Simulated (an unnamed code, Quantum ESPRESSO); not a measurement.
# Nb(110), 5 layers, one monolayer of H on top sites: vacuum level and surface dipole, part 2 of 6

Aim: the work function of each face of Nb(110), 5 layers, one monolayer of H on top sites, and how it moves with functional, pseudopotentials and boundary condition.

Quantum ESPRESSO 7.5; plane-wave DFT, PBE, GBRV ultrasoft pseudopotentials; geometry and cross-check by the unnamed code with PAW datasets.

So far. Step 2 (Relaxation with the unnamed code): The relaxation lowers the energy by 16 meV an atom. Held were the atoms numbered 1, 2 and 3; the forces quoted are those on the free ones.

### Step 3. Ground state

A dipole correction (tefield, dipfield, eamp = 0) lets each face keep its own vacuum level; its ramp sits in the vacuum at emaxpos, and symmetry is switched off.

Level of this step: plane-wave DFT, PBE, GBRV ultrasoft pseudopotentials (Quantum ESPRESSO 7.5).

Input file scf.in:

```
&control
  prefix = 'scf'
  outdir = './out'
  pseudo_dir = './pseudo'
  calculation = 'scf'
  tprnfor = .true.
  tefield = .true.
  dipfield = .true.
/
&system
  ibrav = 0
  nat = 6
  ntyp = 2
  ecutwfc = 40
  ecutrho = 200
  occupations = 'smearing'
  smearing = 'mv'
  degauss = 0.02
  edir = 3
  emaxpos = 0.97
  eopreg = 0.04
  eamp = 0.0
/
&electrons
  conv_thr = 1e-07
  mixing_beta = 0.4
  electron_maxstep = 120
  mixing_mode = 'local-TF'
/
ATOMIC_SPECIES
  Nb  92.9064  nb_pbe_v1.uspp.F.UPF
  H   1.0080  h_pbe_v1.4.uspp.F.UPF
CELL_PARAMETERS angstrom
  2.33345237790000 -1.65000000000000 0.00000000000000
  2.33345237790000 1.65000000000000 0.00000000000000
  0.00000000000000 0.00000000000000 28.33380951170000
ATOMIC_POSITIONS crystal
  Nb  0.000000000000 0.000000000000 0.292936253300
  Nb  0.500000000000 0.500000000000 0.375292012000
  Nb  0.000000000000 0.000000000000 0.457647770600
  Nb  0.500000000000 0.500000000000 0.539744723692
  Nb  -0.000000000000 -0.000000000000 0.625676428969
  H   -0.000000000000 -0.000000000000 0.689297373198
K_POINTS automatic
  10 10 1 0 0 0
```

Started as:

```sh
OMP_NUM_THREADS=1 mpirun -n 4 pw.x -nk 4 -in scf.in > scf.out
```

Log:

```text
Program PWSCF v.7.5 starts
[citation notice left out]

     Parallel version (MPI & OpenMP), running on       4 processor cores
     Number of MPI processes:                 4
     Threads/MPI process:                     1

     MPI processes distributed on     1 nodes
[...]
Current dimensions of program PWSCF are:
     Max number of different atomic species (ntypx) = 10
     Max number of k-points (npk) =  40000
     Max angular momentum in pseudopotentials (lmaxx) =  4
     Presently no symmetry can be used with electric field

     K-points division:     npool     =       4
     Subspace diagonalization in iterative solution of the eigenvalue problem:
     a serial algorithm will be used

     G-vector sticks info
     --------------------
     sticks:   dense  smooth     PW     G-vecs:    dense   smooth      PW
     Sum         437     345    117                70217    50303    9411

     Using Slab Decomposition

     bravais-lattice index     =            0
     lattice parameter (alat)  =       5.4006  a.u.
     unit-cell volume          =    1472.3615 (a.u.)^3
     number of atoms/cell      =            6
     number of atomic types    =            2
     number of electrons       =        66.00
     number of Kohn-Sham states=           40
     kinetic-energy cutoff     =      40.0000  Ry
     charge density cutoff     =     200.0000  Ry
     scf convergence threshold =      1.0E-07
     mixing beta               =       0.4000
     number of iterations used =            8  local-TF  mixing
     Exchange-correlation=  SLA  PW   PBX  PBC
                           (   1   4   3   4   0   0   0)

     celldm(1)=   5.400618  celldm(2)=   0.000000  celldm(3)=   0.000000
     celldm(4)=   0.000000  celldm(5)=   0.000000  celldm(6)=   0.000000

     crystal axes: (cart. coord. in units of alat)
               a(1) = (   0.816497  -0.577350   0.000000 )
               a(2) = (   0.816497   0.577350   0.000000 )
               a(3) = (   0.000000   0.000000   9.914262 )

     reciprocal axes: (cart. coord. in units 2 pi/alat)
               b(1) = (  0.612372 -0.866025  0.000000 )
               b(2) = (  0.612372  0.866025 -0.000000 )
               b(3) = ( -0.000000  0.000000  0.100865 )

     PseudoPot. # 1 for Nb read from file:
     ./pseudo/nb_pbe_v1.uspp.F.UPF
     Pseudo is Ultrasoft + core correction, Zval = 13.0
     Generated by new atomic code, or converted to UPF format
     Using radial grid of  887 points,  6 beta functions with:
                l(1) =   0
                l(2) =   0
                l(3) =   1
                l(4) =   1
                l(5) =   2
                l(6) =   2
     Q(r) pseudized with  6 coefficients,  rinner =    1.000   1.000   1.000
                                                       1.000   1.000

     PseudoPot. # 2 for H  read from file:
     ./pseudo/h_pbe_v1.4.uspp.F.UPF
     Pseudo is Ultrasoft, Zval =  1.0
     Generated by new atomic code, or converted to UPF format
     Using radial grid of  615 points,  2 beta functions with:
                l(1) =   0
                l(2) =   0
     Q(r) pseudized with  8 coefficients,  rinner =    0.700

     atomic species   valence    mass     pseudopotential
     Nb               13.00    92.90640     Nb( 1.00)
     H                 1.00     1.00800     H ( 1.00)

     No symmetry found

   Cartesian axes

     site n.     atom                  positions (alat units)
         1        Nb     tau(   1) = (   0.0000000   0.0000000   2.9042468  )
         2        Nb     tau(   2) = (   0.8164966   0.0000000   3.7207434  )
         3        Nb     tau(   3) = (   0.0000000   0.0000000   4.5372400  )
         4        Nb     tau(   4) = (   0.8164966   0.0000000   5.3511707  )
         5        Nb     tau(   5) = (   0.0000000   0.0000000   6.2031201  )
         6        H      tau(   6) = (   0.0000000   0.0000000   6.8338749  )

     number of k points=    52  Marzari-Vanderbilt smearing, width (Ry)=  0.0200
                       cart. coord. in units 2pi/alat
        k(    1) = (   0.0000000   0.0000000   0.0000000), wk =   0.0200000
        k(    2) = (   0.0612372   0.0866025   0.0000000), wk =   0.0400000
        k(    3) = (   0.1224745   0.1732051   0.0000000), wk =   0.0400000
        k(    4) = (   0.1837117   0.2598076   0.0000000), wk =   0.0400000
        k(    5) = (   0.2449490   0.3464102   0.0000000), wk =   0.0400000
        k(    6) = (  -0.3061862  -0.4330127   0.0000000), wk =   0.0200000
        k(    7) = (   0.0612372  -0.0866025   0.0000000), wk =   0.0400000
        k(    8) = (   0.1224745   0.0000000   0.0000000), wk =   0.0400000
        k(    9) = (   0.1837117   0.0866025   0.0000000), wk =   0.0400000
        k(   10) = (   0.2449490   0.1732051   0.0000000), wk =   0.0400000
[...]
k(   52) = (  -0.6123724   0.0000000   0.0000000), wk =   0.0200000

     Dense  grid:    70217 G-vectors     FFT dimensions: (  25,  25, 243)

     Smooth grid:    50303 G-vectors     FFT dimensions: (  24,  24, 216)

     Check: negative core charge=   -0.000001

     Initial potential from superposition of free atoms

     starting charge      65.9863, renormalised to      66.0000

     negative rho (up, down):  3.689E-03 0.000E+00

     Adding external electric field

     Computed dipole along edir(3) :
        Dipole               -0.0024 Ry au,         -0.0062 Debye
        Dipole field         -0.0000 Ry au,

        Potential amp.        0.0021 Ry
        Total length         51.4014 bohr

     Starting wfcs are   66 randomized atomic wfcs

     Self-consistent Calculation

     iteration #  1     ecut=    40.00 Ry     beta= 0.40
     Davidson diagonalization with overlap
     ethr =  1.00E-02,  avg # of iterations =  2.0

     negative rho (up, down):  2.510E-03 0.000E+00

     Adding external electric field

     Computed dipole along edir(3) :
        Dipole               -0.0156 Ry au,         -0.0396 Debye
        Dipole field         -0.0001 Ry au,

        Potential amp.        0.0137 Ry
        Total length         51.4014 bohr

     total energy              =    -590.68054032 Ry
     estimated scf accuracy    <       5.34408323 Ry

     iteration #  2     ecut=    40.00 Ry     beta= 0.40
[...]
total energy              =    -590.63820477 Ry
     estimated scf accuracy    <       0.00054848 Ry

     iteration # 16     ecut=    40.00 Ry     beta= 0.40
[...]
negative rho (up, down):  3.703E-03 0.000E+00

[...]
Dipole               -0.1721 Ry au,         -0.4374 Debye
[...]
total energy              =    -590.63818711 Ry
     estimated scf accuracy    <       0.00183598 Ry

     iteration # 17     ecut=    40.00 Ry     beta= 0.40
[...]
negative rho (up, down):  3.892E-03 0.000E+00

[...]
Dipole               -0.1668 Ry au,         -0.4239 Debye
[...]
total energy              =    -590.63819689 Ry
     estimated scf accuracy    <       0.00020006 Ry

     iteration # 18     ecut=    40.00 Ry     beta= 0.40
[...]
negative rho (up, down):  4.016E-03 0.000E+00

[...]
Dipole               -0.1686 Ry au,         -0.4286 Debye
[...]
total energy              =    -590.63819967 Ry
     estimated scf accuracy    <       0.00014020 Ry

     iteration # 19     ecut=    40.00 Ry     beta= 0.40
[...]
negative rho (up, down):  4.031E-03 0.000E+00

[...]
Dipole               -0.1701 Ry au,         -0.4323 Debye
[...]
total energy              =    -590.63819943 Ry
     estimated scf accuracy    <       0.00001222 Ry

     iteration # 20     ecut=    40.00 Ry     beta= 0.40
[...]
negative rho (up, down):  4.016E-03 0.000E+00

[...]
Dipole               -0.1708 Ry au,         -0.4341 Debye
[...]
total energy              =    -590.63819972 Ry
     estimated scf accuracy    <       0.00000542 Ry

     iteration # 21     ecut=    40.00 Ry     beta= 0.40
[...]
negative rho (up, down):  3.998E-03 0.000E+00

[...]
Dipole               -0.1713 Ry au,         -0.4354 Debye
[...]
total energy              =    -590.63819976 Ry
     estimated scf accuracy    <       0.00000038 Ry

     iteration # 22     ecut=    40.00 Ry     beta= 0.40
[...]
negative rho (up, down):  3.991E-03 0.000E+00

[...]
Dipole               -0.1712 Ry au,         -0.4352 Debye
[...]
total energy              =    -590.63819982 Ry
     estimated scf accuracy    <       0.00000026 Ry

     iteration # 23     ecut=    40.00 Ry     beta= 0.40
[...]
negative rho (up, down):  3.988E-03 0.000E+00

[...]
Dipole               -0.1706 Ry au,         -0.4336 Debye
[...]
End of self-consistent calculation

          k = 0.0000 0.0000 0.0000 (  6353 PWs)   bands (ev):

   -50.3366 -50.2758 -50.1089 -50.0425 -49.9263 -26.7925 -26.6048 -26.3023
   -25.9769 -25.9654 -25.9592 -25.7893 -25.7029 -25.6977 -25.6563 -25.6002
   -25.4925 -25.4810 -25.4792 -25.4228  -1.4276  -0.7588   0.1213   0.5885
     0.6513   1.3337   2.6765   2.9682   3.3853   3.8761   3.8801   4.2742
     4.3894   4.5143   4.8282   4.9078   5.7842   5.8917   6.8658   6.9128

          k = 0.0612 0.0866 0.0000 (  6350 PWs)   bands (ev):

   -50.3238 -50.2632 -50.0942 -50.0316 -49.9188 -26.7606 -26.5893 -26.3152
   -26.0630 -26.0086 -25.9629 -25.8167 -25.7585 -25.7436 -25.7234 -25.5779
   -25.5647 -25.5236 -25.5135 -25.4583  -1.1344  -0.4924   0.3838   0.8767
     0.9478   1.4693   2.7454   3.0200   3.4260   3.7534   3.8992   4.0540
     4.2880   4.4477   4.6398   4.9677   5.3111   5.9333   6.6905   6.7474

          k = 0.1225 0.1732 0.0000 (  6311 PWs)   bands (ev):

   -50.2900 -50.2300 -50.0545 -50.0031 -49.9001 -26.6797 -26.5586 -26.3814
   -26.2559 -26.1897 -26.0743 -25.9620 -25.8909 -25.8037 -25.7946 -25.7261
   -25.6290 -25.5820 -25.5393 -25.4784  -0.3644   0.1473   0.9170   1.5202
     1.5953   1.8109   2.8567   3.0829   3.4608   3.5780   3.6086   3.8598
     3.9124   4.0252   4.3470   4.7679   5.4115   6.3596   6.7109   6.7611

          k = 0.1837 0.2598 0.0000 (  6284 PWs)   bands (ev):

   -50.2479 -50.1888 -50.0023 -49.9673 -49.8800 -26.6494 -26.6034 -26.5432
   -26.4740 -26.3885 -26.2931 -26.1509 -25.9993 -25.8718 -25.8365 -25.7828
   -25.7126 -25.6054 -25.5327 -25.4880   0.5522   0.7027   1.1136   1.6110
     1.9564   2.0951   2.9311   2.9538   3.1631   3.4526   3.5455   3.7652
     4.0393   4.1667   4.3463   4.8374   6.3420   6.7703   7.0630   7.1823

          k = 0.2449 0.3464 0.0000 (  6297 PWs)   bands (ev):

   -50.2135 -50.1551 -49.9564 -49.9361 -49.8689 -26.8063 -26.7709 -26.7152
   -26.6341 -26.5459 -26.3068 -26.1785 -26.0370 -25.9347 -25.8742 -25.8006
   -25.7779 -25.6059 -25.5285 -25.4953   0.7915   0.8510   1.2281   1.4184
     1.8534   2.2275   2.7234   2.7868   2.8761   3.0284   3.2374   4.1977
     4.3861   5.2235   5.3563   5.7785   6.9101   7.1268   7.2676   7.4289

          k =-0.3062-0.4330 0.0000 (  6290 PWs)   bands (ev):

   -50.2003 -50.1422 -49.9388 -49.9209 -49.8678 -26.8854 -26.8478 -26.7918
   -26.6817 -26.6528 -26.2551 -26.1431 -26.0492 -25.9606 -25.9160 -25.8126
   -25.7902 -25.6038 -25.5266 -25.4987   0.7386   0.7499   1.3177   1.3469
     1.7996   2.2917   2.6338   2.6852   2.7779   2.8645   3.1664   4.4789
     4.6182   5.7147   5.8457   6.5373   7.1514   7.2099   7.2966   7.3293

[...]
the Fermi energy is     4.2766 ev

!    total energy              =    -590.63819981 Ry
     estimated scf accuracy    <       0.00000001 Ry
     smearing contrib. (-TS)   =       0.00035754 Ry
     internal energy E=F+TS    =    -590.63855735 Ry

     The total energy is F=E-TS. E is the sum of the following terms:
     one-electron contribution =   -6095.84956220 Ry
     hartree contribution      =    3050.43297838 Ry
     xc contribution           =     -92.63192978 Ry
     ewald contribution        =    2547.40970788 Ry
     electric field correction =       0.00024836 Ry

     convergence has been achieved in  23 iterations

     negative rho (up, down):  3.988E-03 0.000E+00

     Forces acting on atoms (cartesian axes, Ry/au):

     atom    1 type  1   force =     0.00000024    0.00000005    0.01423313
     atom    2 type  1   force =    -0.00000012   -0.00000013   -0.01820916
     atom    3 type  1   force =    -0.00000016    0.00000013    0.00575029
     atom    4 type  1   force =    -0.00000012   -0.00000009   -0.00180380
     atom    5 type  1   force =     0.00000014   -0.00000006    0.00023023
     atom    6 type  2   force =     0.00000002    0.00000011   -0.00020071

     Total force =     0.023887     Total SCF correction =     0.000688

[...]
=------------------------------------------------------------------------------=
   JOB DONE.
=------------------------------------------------------------------------------=
[key lines of the parts left out:]
Dipole field         -0.0015 Ry au,
```

Hardware: 4 MPI ranks of Arm Neoverse V2, shared host.

This step gave:

```
free energy             : -8036.0421 eV
Fermi energy            : 4.277 eV
dipole along the normal : -0.09027 e·Å
```

The run needed 23 iterations to bring the estimated error under 1e-07 Ry; the largest force on any atom, held or free, is 0.47 eV/Å.

### Step 4. Potential by pp.x

plot_num = 11 writes the bare and Hartree potential. It leaves out exchange and correlation, which fade slowly, so it flattens close to the surface.

Input file pot.in:

```
&inputpp
  prefix = 'scf'
  outdir = './out'
  filplot = 'pot.dat'
  plot_num = 11
/
```

Started as:

```sh
OMP_NUM_THREADS=1 mpirun -n 4 pp.x -in pot.in > pot.out
```

Log:

```text
[banner, memory and clock lines left out]
Program POST-PROC v.7.5 starts

          URL

     ./out/scf.save/

     IMPORTANT: XC functional enforced from input :
     Exchange-correlation= PBE
                           (   1   4   3   4   0   0   0)
     Any further DFT definition will be discarded
     Please, verify this is what you really want

     Check: negative core charge=   -0.000001

     negative rho (up, down):  3.988E-03 0.000E+00

     Adding external electric field

     Computed dipole along edir(3) :
        Dipole               -0.1706 Ry au,         -0.4336 Debye
        Dipole field         -0.0015 Ry au,

        Potential amp.        0.1497 Ry
        Total length         51.4014 bohr

     Calling punch_plot, plot_num =  11

     Adding external electric field

     Computed dipole along edir(3) :
        Dipole               -0.1706 Ry au,         -0.4336 Debye
        Dipole field         -0.0015 Ry au,

        Potential amp.        0.1497 Ry
        Total length         51.4014 bohr

     Writing data to file  pot.dat
     Message from routine chdens:
     namelist plot not found or invalid, exiting
```

Hardware: 4 MPI ranks.

Numbers from this step:

- work function of the upper face: 6.725 eV
- slope of the potential above: -3.52e-6 eV/Å
- upper vacuum line continued to the top atoms, over the Fermi level: 6.725 eV
- work function of the lower face: 4.603 eV
- slope of the potential below: -7.77e-4 eV/Å
- lower vacuum line continued to the bottom atoms, over the Fermi level: 4.599 eV

The potential energy, planar mean oscillates, so the rows of the table below give means over windows of 2.39 Å about each position, cut where the curve ends. Its maxima inside the range that stand out by 2 % of the span (Å: eV): 9.4: -1.11, 11.8: -1.19, 14.1: -1.19, 16.6: -0.587, 27.3: 6.72. Its minima: 8.3: -31.2, 10.6: -31.0, 12.9: -31.0, 15.3: -31.1, 17.7: -31.3.

Electrostatic potential energy of an electron, with the sawtooth; zero at the Fermi level. Table of potential energy, planar mean by z; means over each step:

z (Å), potential energy, planar mean (eV) and a bar from the least value:
```
     1.20        4.6 ###########################
     3.58        4.6 ###########################
     5.97        3.7 ##########################
     8.36      -13.6 
    10.75      -13.6 
    13.14      -13.6 
    15.53      -13.5 
    17.92      -13.2 #
    20.31        5.4 ############################
    22.70        6.7 ##############################
    25.09        6.7 ##############################
    27.48        6.5 ##############################
```

Electrostatic potential energy in the ca plane at fractional y = 0.000, with atoms of Nb and H within 0.2 Å of it. With pseudopotentials it is smooth inside the atoms' cores, unlike the true potential.

Ten even steps from '0' (-116 eV) to '9' (7 eV), each cell a mean:
```
99997300389999999830037988999999999999999999
99998644789999999864468999999999999999999999
99999888899999999988889999999999999999999999
99999999999999999999999999999999999999999999
99999988999999999998899999999999999999999999
99998766899999999976679999999999999999999999
99998411489999999841148989999999999999999999
99997200279999999720027877999999999999999999
```
Columns run along c (16.0 Å, from fractional 0.38 to 0.94 of the cell; values clipped at the 3rd and 97th percentile), rows up along a (2.9 Å). Atoms in or near the plane, at fractional coordinates: Nb at (0.46, 0.00), Nb at (0.63, 0.00), H at (0.69, 0.00).

The vacuum is flat to 0.8 meV/Å, so its level is well defined. Inside the slab the curve depends on the local part of the pseudopotentials; only the vacuum level has a meaning of its own.

### Step 5. Planar and running averages

average.x takes the planar mean and smooths it over a window of one repeat.

Input file avg.in:

```
1
pot.dat
1.0
486
3
4.4095859191
```

Started as:

```sh
OMP_NUM_THREADS=1 average.x < avg.in > avg.out
```

Log:

```text
[banner, memory and clock lines left out]
Program AVERAGE v.7.5 starts

          URL

     Reading header from file  pot.dat
     Reading data from file  pot.dat
     Output written to file avg.dat

[...]
```

Read from the output:

* average.x's running mean inside the slab, on the run's own zero: -9.568 eV
* mean potential by an exact Fourier window inside the slab, on the run's own zero: -9.568 eV

The potential energy (planar mean) oscillates, so the rows of the table below give means over windows of 2.36 Å about each position, cut where the curve ends. Its maxima inside the range that stand out by 2 % of the span (Å: eV): 9.4: -1.11, 11.8: -1.19, 14.1: -1.19, 16.5: -0.556, 27.2: 6.73. Its minima: 8.3: -31.2, 10.6: -31.0, 12.9: -31.0, 15.3: -31.0, 17.7: -31.3.

Electrostatic potential energy of an electron, with the sawtooth; zero at the Fermi level; window 2.3335 Å. The potential energy by z; means over each step:

```csv
z (Å),planar mean (eV),running mean (eV)
1.18,4.64,4.77
3.54,4.60,4.59
5.90,3.85,2.72
8.26,-13.7,-12.5
10.62,-13.7,-13.8
12.98,-13.7,-13.9
15.34,-13.7,-13.6
17.70,-13.7,-12.3
20.06,4.96,3.66
22.42,6.72,6.71
24.78,6.72,6.72
27.14,6.47,6.32
```

Where the running mean is not flat inside, average.x's window, rounded to the grid, doesn't match the spacings there.

[end of part 2 of 6]

[Logs are printed without paths, hosts, clocks, repeated set-up lines and the standing remarks that a program may print on its own settings, such as how far it seeks lower states.]

[Hosts, paths, dates, database ids (printed as entryN), source tags and the programs' standing remarks are cut or masked in the printed files.]

[Maps of the electrostatic potential energy from the unnamed code leave out the sawtooth potential of an applied field or a dipole correction, so their vacuum need not be flat; planar profiles and work functions include it.]
